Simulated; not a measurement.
Computed results, one entry a study.

### Be2Al3: relaxing a made-up structure

It takes space group P-3m1 (No. 164, trigonal). Conventional cell: a = 3.975 Å, b = 3.975 Å, c = 5.140 Å, α = 90.00°, β = 90.00°, γ = 120.00°. Al has 5 Be at 2.47 to 2.66 Å nearest. Nearest to Al lie 6 Be at 2.45 Å. Nearest to Be lie 8 Al at 2.45 to 2.66 Å. Farther neighbours are not listed.

```xyz
5
Lattice="3.9754 0.0000 0.0000 -1.9877 3.4428 0.0000 0.0000 0.0000 5.1403" Properties=species:S:1:pos:R:3 pbc="T T T"
Al    1.9877    1.1476    3.3503
Al    0.0000    2.2952    1.7901
Al    0.0000    0.0000    0.0000
Be    1.9877    1.1476    0.8705
Be    0.0000    2.2952    4.2699
```

```yaml
method: DFT, PBEsol, plane-wave PAW, files of the set soft_1, scalar-relativistic, no spin, cell and ions relaxed at zero pressure; PAW set soft_1 (and 1 further level or step)
program: unnamed code
settings_of_one_run: cutoff 420 eV, 8×8×6 k-mesh, Fermi-Dirac occupations, smearing width 0.05 eV, PAW set soft 1
cost: 2 runs, 11 s in all on 4 threads of Arm Neoverse V1, shared host (the runs of this entry)
notes: Bands cross the Fermi level, so it is a metal or semimetal at this level. The electron count is odd, which forces that without spin polarisation or a larger cell.
space_group_relaxed: P-3m1
conventional_cell: a = 3.975, b = 3.975, c = 5.140 Å; α = 90.0°, β = 90.0°, γ = 120.0°
volume_per_atom: 14.07 Å³ (guess 13.17)
```

Be2Al3 relaxes to P-3m1 with a = 3.975, b = 3.975 and c = 5.140 Å. The guessed volume was 6 % too small.

[Logs are printed without paths, hosts, clocks, repeated set-up lines and the standing remarks that a program may print on its own settings, such as how far it seeks lower states.]

[Hosts, paths, dates, database ids (printed as entryN), source tags and the programs' standing remarks are cut or masked in the printed files.]
